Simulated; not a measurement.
**SiTe2 monolayer (2H): phonons and vibrational spectra**

How does SiTe2 monolayer (2H) vibrate, and is this structure a minimum?

Program: an electronic-structure code. Level of theory: DFT PBEsol, scalar-relativistic, plane waves, PAW. Results are calculated unless marked as measured.

Most raw output is cut from this account.

## (1) Starting point

The cell holds 3 atoms: 1 Si and 2 Te. Cell: a = 3.680 Å, b = 3.680 Å, c = 20.000 Å, α = 90.0°, β = 90.0°, γ = 120.0°. Vacuum lies along c.

## (2) Relaxation

The cell and atoms are relaxed, since residual forces and stress would shift the frequencies.

The program solves this slab on a cell height of its own, 31.0 Å, in place of the one typed.

The input, input.yaml:

```yaml
crystal:
  lattice:
    - [3.68, 0.0, 0.0]
    - [-1.84, 3.18697, 0.0]
    - [0.0, 0.0, 20.0]
  atoms:
    - { symbol: Si, position: [0.333333, 0.666667, 0.5] }
    - { symbol: Te, position: [0.666667, 0.333333, 0.59] }
    - { symbol: Te, position: [0.666667, 0.333333, 0.41] }
  periodic: [true, true, false]
kpoints:
  mp_grid: { grid: [15, 15, 1] }
hamiltonian:
  xc: pbesol
scf:
  occupations: { method: gaussian, width: 0.1 }
output:
  forces: true
  stress: true
  eigenvalues: true
  write_density: true
  write_potential: true
  elf: true
  volumetric_format: npy
relax:
  adjacent_minimum: "off"
  f_tol: 0.005
  max_steps: 80
  cell: { stress_2d_tol: 0.02 }
```

Run with:

```
$ dft run input.yaml --threads 4 --pin off --max-ram 14336MiB --backend cpu --events-out ev --progress --plain --runs-dir out
```

Wall time 21 s (4 threads of Intel Xeon 6975P-C (Granite Rapids), shared host); peak memory 0.8 GiB.

Step by step:

| step | energy less that of the first step (eV) | largest force component (eV/Å) | volume (Å³) |
| --- | --- | --- | --- |
| 1 | 0.0000 | 0.1923 | 363.57 |
| 2 | -0.1148 | 0.2028 | 336.34 |
| 3 | -0.1281 | 0.0586 | 327.62 |
| 4 | -0.1286 | 0.0242 | 329.39 |
| 5 | -0.1287 | 0.0047 | 329.03 |
| 6* | -0.1275 | 0.0049 | 329.03 |

Relaxation steps marked * repeat the geometry before them on a plane-wave basis chosen anew for their cell, so energy and pressure can jump there.

Forces are held to the 12 operations that the run works with; a distortion that breaks them can't arise in this run.

| cell as run | before | after | change |
| --- | --- | --- | --- |
| a (Å) | 3.680 | 3.501 | -4.9 % |
| b (Å) | 3.680 | 3.501 | -4.9 % |

The atoms that moved most (Å, along periodic axes as changes of fractional coordinates times the final cell, across vacuum about the mean position):

| atom | dx | dy | dz | length |
| --- | --- | --- | --- | --- |
| Te3 | 0.000 | 0.000 | -0.108 | 0.108 |
| Te2 | 0.000 | 0.000 | 0.108 | 0.108 |

The relaxed structure:

```xyz
3
Lattice="3.5008 0.0000 0.0000 -1.7504 3.0318 0.0000 0.0000 0.0000 31.0000" Properties=species:S:1:pos:R:3
Si    0.0000    2.0212   10.0000
Te    1.7504    1.0106   11.9079
Te    1.7504    1.0106    8.0921
```

This step gave:

```yaml
gap_on_the_k_mesh: 0 eV
area_per_atom: 3.538 Å²
```

Valence density in the ac plane at fractional y = 0.333, with atoms of Te within 0.2 Å of it. It is the smooth field of the valence electrons, not physical close to the nuclei.

Values in e/Å³, 24 rows by 14 columns, each cell a mean:
```
 0  0  0  0  0  0  0  0  0  0  0  0  0  0
 0  0  0  0  0  0  0  0  0  0  0  0  0  0
 0  0  0  0  0  0  0  0  0  0  0  0  0  0
 0  0  0  0  0  0  0  0  0  0  0  0  0  0
 0  0  0  0  0  0  0  0  0  0  0  0  0  0
 0  0  0  0  0  0  0  0  0  0  0  0  0  0
 0  0  0  0  0  0  0  0  0  0  0  0  0  0
 0  0  0  0  0  0  0  0  0  0  0  0  0  0
 0  0  0  0  0  0  0  0  0  0  0  0  0  0
 0  0  0  0  0  0  0  0  0  0  0  0  0  0
 0  0  0  0  0  0  0  0  0  0  0  0  0  0
 0  0  0  0  0  0  0  0  0  0  0  0  0  0
 0  0  0  0  0  0  0  0  0  0  0  0  0  0
 0  0  0  0  0  0  0  0  0  0  0  0  0  0
 0  0  0  0  0  0  1  3  7 10  9  5  2  1
 0  0  0  0  0  0  0  1  1  2  2  1  0  0
 0  0  0  0  0  0  0  0  0  0  0  0  0  0
 0  0  0  0  0  0  1  3  7 10  9  5  2  1
 0  0  0  0  0  0  0  1  1  1  1  1  0  0
 0  0  0  0  0  0  0  0  0  0  0  0  0  0
 0  0  0  0  0  0  0  0  0  0  0  0  0  0
 0  0  0  0  0  0  0  0  0  0  0  0  0  0
 0  0  0  0  0  0  0  0  0  0  0  0  0  0
 0  0  0  0  0  0  0  0  0  0  0  0  0  0
```
Columns run along a (3.5 Å), rows up along c (31.0 Å). Atoms in or near the plane, at fractional coordinates: Te at (0.67, 0.38), Te at (0.67, 0.26).

Electrostatic potential energy in the ac plane at fractional y = 0.333, with atoms of Te within 0.2 Å of it. With pseudopotentials it is smooth inside the atoms' cores, unlike the true potential.

Ten even steps from '0' (-19 eV) to '9' (0 eV), each cell a mean:
```
99999999999999
99999999999999
99999999999999
99999999999999
99999999999999
99999999999999
99999999999999
99999999999999
99999999999999
99999999999999
99999999999999
99999999999999
99999999999999
99999987777789
68886304777511
67777643444445
66556776666677
57886204787610
89998754454456
99999999999999
99999999999999
99999999999999
99999999999999
99999999999999
```
Columns run along a (3.5 Å; values clipped at the 3rd and 97th percentile), rows up along c (31.0 Å). Atoms in or near the plane, at fractional coordinates: Te at (0.67, 0.38), Te at (0.67, 0.26).

ELF in the ac plane at fractional y = 0.333, with atoms of Te within 0.2 Å of it. It is the smooth field of the valence electrons, not physical close to the nuclei.

Ten even steps from '0' (0.00) to '9' (0.67), each cell a mean:
```
00000000000000
00000000000000
00000000000000
00000000000000
00000000000000
00000000000000
00000000000000
00000000000000
00000000000000
00000000000000
00000000000000
00000000000000
00000000111100
42113689999987
85347875222468
77667876555677
88888765444457
75347774211367
63225899989999
00000123444321
00000000000000
00000000000000
00000000000000
00000000000000
```
Columns run along a (3.5 Å), rows up along c (31.0 Å). Atoms in or near the plane, at fractional coordinates: Te at (0.67, 0.38), Te at (0.67, 0.26).

## (3) Tight relaxation

Phonons need a cell at rest on their own settings, so the relaxation is repeated with tight tolerances on forces and stress on the k mesh and occupations of the first response run.

input.yaml, the sections that differ from step 2:

```yaml
crystal:
  lattice:
    - [3.5008321839, 0.0, 0.0]
    - [-1.750416092, 3.0318096057, 0.0]
    - [0.0, 0.0, 31.0]
  atoms:
    - { symbol: Si, position: [0.3333333333, 0.6666666667, 0.3225806452] }
    - { symbol: Te, position: [0.6666666667, 0.3333333333, 0.3841251683] }
    - { symbol: Te, position: [0.6666666667, 0.3333333333, 0.261036122] }
  periodic: [true, true, false]
kpoints:
  mp_grid: { grid: [18, 18, 1] }
scf:
  occupations: { method: methfessel_paxton, width: 0.2 }
relax:
  adjacent_minimum: "off"
  f_tol: 0.001
  max_steps: 60
  cell: { stress_2d_tol: 0.002 }
# hamiltonian, output: as in step 2
```

The job ended after 24 s (4 threads; peak memory 0.81 GiB; 94 s of CPU time).

Relaxation path:

| step | energy less that of the first step (eV) | largest force component (eV/Å) | volume (Å³) |
| --- | --- | --- | --- |
| 1 | 0.0000 | 0.0794 | 329.03 |
| 2 | 0.0011 | 0.1309 | 331.74 |
| 3 | -0.0012 | 0.0011 | 330.49 |
| 4 | -0.0011 | 0.0011 | 330.62 |
| 5 | -0.0011 | 0.0001 | 330.66 |
| 6* | -0.0012 | 0.0001 | 330.66 |

Relaxation steps marked * repeat the geometry before them on a plane-wave basis chosen anew for their cell, so energy and pressure can jump there. Relaxation step 2 was tried and not accepted.

Forces are held to the 12 operations that the run works with; a distortion that breaks them can't arise in this run.

| cell as run | before | after | change |
| --- | --- | --- | --- |
| a (Å) | 3.501 | 3.510 | +0.2 % |
| b (Å) | 3.501 | 3.510 | +0.2 % |

The atoms that moved most (Å, along periodic axes as changes of fractional coordinates times the final cell, across vacuum about the mean position):

| atom | dx | dy | dz | length |
| --- | --- | --- | --- | --- |
| Te3 | 0.000 | 0.000 | 0.012 | 0.012 |
| Te2 | 0.000 | 0.000 | -0.012 | 0.012 |

Final coordinates:

```xyz
3
Lattice="3.5095 0.0000 0.0000 -1.7548 3.0393 0.0000 0.0000 0.0000 31.0000" Properties=species:S:1:pos:R:3
Si    0.0000    2.0262   10.0000
Te    1.7548    1.0131   11.8958
Te    1.7548    1.0131    8.1042
```

Numbers from this step:

| Property | Result |
| --- | --- |
| area per atom | 3.556 Å² |

ELF in the ac plane at fractional y = 0.333, with atoms of Te within 0.2 Å of it. It is the smooth field of the valence electrons, not physical close to the nuclei.

Ten even steps from '_' (0.00) to '@' (0.67), each cell a mean:
```
____________________________
____________________________
____________________________
____________________________
____________________________
____________________________
____________________________
____________________________
____________________________
____________________________
____________________________
____________________________
________________........____
==::....--++%%@@@@@@@@@@%%##
%%++--==##%%##++::::::==**%%
####****##%%##**++==++**####
%%%%%%%%%%##**++========++##
##++--==##%%##==::....--**##
**--::::++%%@@@@@@@@@@@@@@@@
__________..::--======--::..
____________________________
____________________________
____________________________
____________________________
```
Columns run along a (3.5 Å), rows up along c (31.0 Å). Atoms in or near the plane, at fractional coordinates: Te at (0.67, 0.38), Te at (0.67, 0.26).

Electrostatic potential energy in the ac plane at fractional y = 0.333, with atoms of Te within 0.2 Å of it. With pseudopotentials it is smooth inside the atoms' cores, unlike the true potential.

Values in eV, 24 rows by 14 columns, each cell a mean:
```
  0   0   0   0   0   0   0   0   0   0   0   0   0   0
  0   0   0   0   0   0   0   0   0   0   0   0   0   0
  0   0   0   0   0   0   0   0   0   0   0   0   0   0
  0   0   0   0   0   0   0   0   0   0   0   0   0   0
  0   0   0   0   0   0   0   0   0   0   0   0   0   0
  0   0   0   0   0   0   0   0   0   0   0   0   0   0
  0   0   0   0   0   0   0   0   0   0   0   0   0   0
  0   0   0   0   0   0   0   0   0   0   0   0   0   0
  0   0   0   0   0   0   0   0   0   0   0   0   0   0
  0   0   0   0   0   0   0   0   0   0   0   0   0   0
  0   0   0   0   0   0   0   0   0   0   0   0   0   0
  0   0   0   0   0   0   0   0   0   0   0   0   0   0
  0   0   0   0   0   0   0   0   0   0   0   0   0   0
 -1  -1   0  -1  -1  -1  -2  -4  -5  -5  -5  -4  -3  -2
 -8  -4  -2  -3  -6 -13 -18 -10  -6  -4  -5  -8 -15 -17
 -6  -5  -5  -5  -6  -7 -10 -12 -10 -10 -10 -11 -11  -9
 -6  -7  -8  -8  -7  -6  -5  -6  -7  -7  -7  -7  -6  -5
 -8  -4  -3  -3  -6 -13 -19 -10  -5  -3  -4  -7 -16 -17
 -3  -2  -1  -1  -2  -4  -8 -10 -10  -9 -10 -10  -9  -6
  0   0   0   0   0   0   0   0   0   0   0   0   0   0
  0   0   0   0   0   0   0   0   0   0   0   0   0   0
  0   0   0   0   0   0   0   0   0   0   0   0   0   0
  0   0   0   0   0   0   0   0   0   0   0   0   0   0
  0   0   0   0   0   0   0   0   0   0   0   0   0   0
```
Columns run along a (3.5 Å; values clipped at the 3rd and 97th percentile), rows up along c (31.0 Å). Atoms in or near the plane, at fractional coordinates: Te at (0.67, 0.38), Te at (0.67, 0.26).

Valence density in the ac plane at fractional y = 0.333, with atoms of Te within 0.2 Å of it. It is the smooth field of the valence electrons, not physical close to the nuclei.

Values in e/Å³, 24 rows by 14 columns, each cell a mean:
```
 0  0  0  0  0  0  0  0  0  0  0  0  0  0
 0  0  0  0  0  0  0  0  0  0  0  0  0  0
 0  0  0  0  0  0  0  0  0  0  0  0  0  0
 0  0  0  0  0  0  0  0  0  0  0  0  0  0
 0  0  0  0  0  0  0  0  0  0  0  0  0  0
 0  0  0  0  0  0  0  0  0  0  0  0  0  0
 0  0  0  0  0  0  0  0  0  0  0  0  0  0
 0  0  0  0  0  0  0  0  0  0  0  0  0  0
 0  0  0  0  0  0  0  0  0  0  0  0  0  0
 0  0  0  0  0  0  0  0  0  0  0  0  0  0
 0  0  0  0  0  0  0  0  0  0  0  0  0  0
 0  0  0  0  0  0  0  0  0  0  0  0  0  0
 0  0  0  0  0  0  0  0  0  0  0  0  0  0
 0  0  0  0  0  0  0  0  0  0  0  0  0  0
 0  0  0  0  0  0  1  3  7 10  9  5  2  1
 0  0  0  0  0  0  0  1  1  2  2  1  0  0
 0  0  0  0  0  0  0  0  0  0  0  0  0  0
 0  0  0  0  0  0  1  3  7 10  9  5  2  1
 0  0  0  0  0  0  0  1  1  1  1  1  0  0
 0  0  0  0  0  0  0  0  0  0  0  0  0  0
 0  0  0  0  0  0  0  0  0  0  0  0  0  0
 0  0  0  0  0  0  0  0  0  0  0  0  0  0
 0  0  0  0  0  0  0  0  0  0  0  0  0  0
 0  0  0  0  0  0  0  0  0  0  0  0  0  0
```
Columns run along a (3.5 Å), rows up along c (31.0 Å). Atoms in or near the plane, at fractional coordinates: Te at (0.67, 0.38), Te at (0.67, 0.26).

The largest force component left is 0.076 meV/Å, within the tolerances set.

## (4) Zone-centre response

The zone centre comes first: it holds the modes that light can see, as far as symmetry allows. No field response is asked, since the mesh shows no gap.

input.yaml, the sections that differ from step 3:

```yaml
crystal:
  lattice:
    - [3.5095094193, 0.0, 0.0]
    - [-1.7547547097, 3.0393243119, 0.0]
    - [0.0, 0.0, 31.0]
  atoms:
    - { symbol: Si, position: [0.3333333333, 0.6666666667, 0.3225806452] }
    - { symbol: Te, position: [0.6666666667, 0.3333333333, 0.3837362974] }
    - { symbol: Te, position: [0.6666666667, 0.3333333333, 0.261424993] }
  periodic: [true, true, false]
output:
  eigenvalues: true
phonons:
  method: dfpt
# kpoints, hamiltonian, scf: as in step 3
# relax: removed
```

Elapsed: 64 s, on 4 threads; peak memory 2.4 GiB.

This step gave:

* sum-rule residual before enforcement: 2.83e-5 eV/Å²
* point group: -6m2
* highest optical mode at the zone centre (no LO-TO term): 193.6 cm⁻¹
* lowest optical zone-centre mode: 61.97 cm⁻¹

Patterns of degenerate modes are one choice out of their space. Modes at Γ, with each element's share of the kinetic energy:

| mode | frequency (cm⁻¹) | symmetry | Si % | Te % |
| --- | --- | --- | --- | --- |
| 1 | 0.0 | acoustic | 10 | 90 |
| 2 | 0.0 | acoustic | 10 | 90 |
| 3 | 0.0 | acoustic | 10 | 90 |
| 4 | 62.0 | E'' | 0 | 100 |
| 5 | 62.0 | E'' | 0 | 100 |
| 6 | 131.9 | A1' | 0 | 100 |
| 7 | 174.4 | E' | 90 | 10 |
| 8 | 174.4 | E' | 90 | 10 |
| 9 | 193.6 | A2'' | 90 | 10 |

Displacements in mode 4 (62.0 cm⁻¹), the largest set to 1:
```
Si1  0.00  0.00  0.00
Te2  1.00  0.39  0.00
Te3 -1.00 -0.39  0.00
```

Displacements in mode 9 (193.6 cm⁻¹), the largest set to 1:
```
Si1  0.00  0.00  1.00
Te2  0.00  0.00 -0.11
Te3  0.00  0.00 -0.11
```

Before it was imposed, the acoustic sum rule was missed by 2.8e-5 eV/Å². Small misses are needed for a sound result but don't prove that mesh and cutoff are converged. The lowest optical mode is real, 62.0 cm⁻¹.

## (5) Phonons on a q mesh

Stability and thermal properties need the whole zone. Linear response on a 6×6×1 q mesh gives force constants as far as a supercell of that size would.

input.yaml, as its differences from that of step 4:

```diff
@@ -20 +20,10 @@
   method: dfpt
+  qmesh: [6, 6, 1]
+  temperatures: { t_max: 1000, t_step: 50 }
+  qpath:
+    path:
+      - [0.0, 0.0, 0.0]
+      - [0.5, 0.0, 0.0]
+      - [0.33333333, 0.33333333, 0.0]
+      - [0.0, 0.0, 0.0]
+    npoints: 10
```

Elapsed: 14 min, on 4 threads; peak memory 4.8 GiB; 56 min of CPU time.

This step gave:

* sum-rule residual before enforcement: 2.73e-5 eV/Å²
* lowest frequency on the path: -17.26 cm⁻¹
* highest frequency on the path or at a solved wavevector: 258.4 cm⁻¹
* lowest mode on the q mesh (acoustic modes at Γ apart): -10.15 cm⁻¹

Frequencies (cm⁻¹) solved at each irreducible wavevector; negative means imaginary. Frequencies by wavevector, by row:

| q in reciprocal lattice units | star | mode 1 | mode 2 | mode 3 | mode 4 | mode 5 | mode 6 | mode 7 | mode 8 | mode 9 |
| --- | --- | --- | --- | --- | --- | --- | --- | --- | --- | --- |
| 0 0 0 | 1 | 0 | 0 | 0 | 62 | 62 | 131.9 | 174.4 | 174.4 | 193.6 |
| 0 0.1667 0 | 6 | -10.2 | 29.4 | 52.4 | 63.7 | 68.6 | 115 | 171.4 | 186.2 | 194.9 |
| 0 0.3333 0 | 6 | 28.9 | 45.8 | 74 | 75.6 | 86 | 103.3 | 150.2 | 185.7 | 233.3 |
| 0 -0.5 0 | 3 | -8.9 | 50.1 | 76.2 | 87.9 | 96.4 | 116.6 | 124 | 192.1 | 257.8 |
| 0.1667 0.1667 0 | 6 | -4.6 | 45.9 | 69.3 | 77 | 78.4 | 108.5 | 187.6 | 190.7 | 224.9 |
| 0.1667 0.3333 0 | 12 | 37.2 | 55 | 58.9 | 84.1 | 94.9 | 103.2 | 173.8 | 196 | 247.5 |
| 0.3333 0.3333 0 | 2 | 48.2 | 63.7 | 77.9 | 79.7 | 99.9 | 109.8 | 166.1 | 204.8 | 258.4 |

(Part 1 of 2 ends here.)

[Logs are printed without paths, hosts, clocks, repeated set-up lines and the standing remarks that a program may print on its own settings, such as how far it seeks lower states.]

[Hosts, paths, dates, database ids (printed as entryN), source tags and the programs' standing remarks are cut or masked in the printed files.]
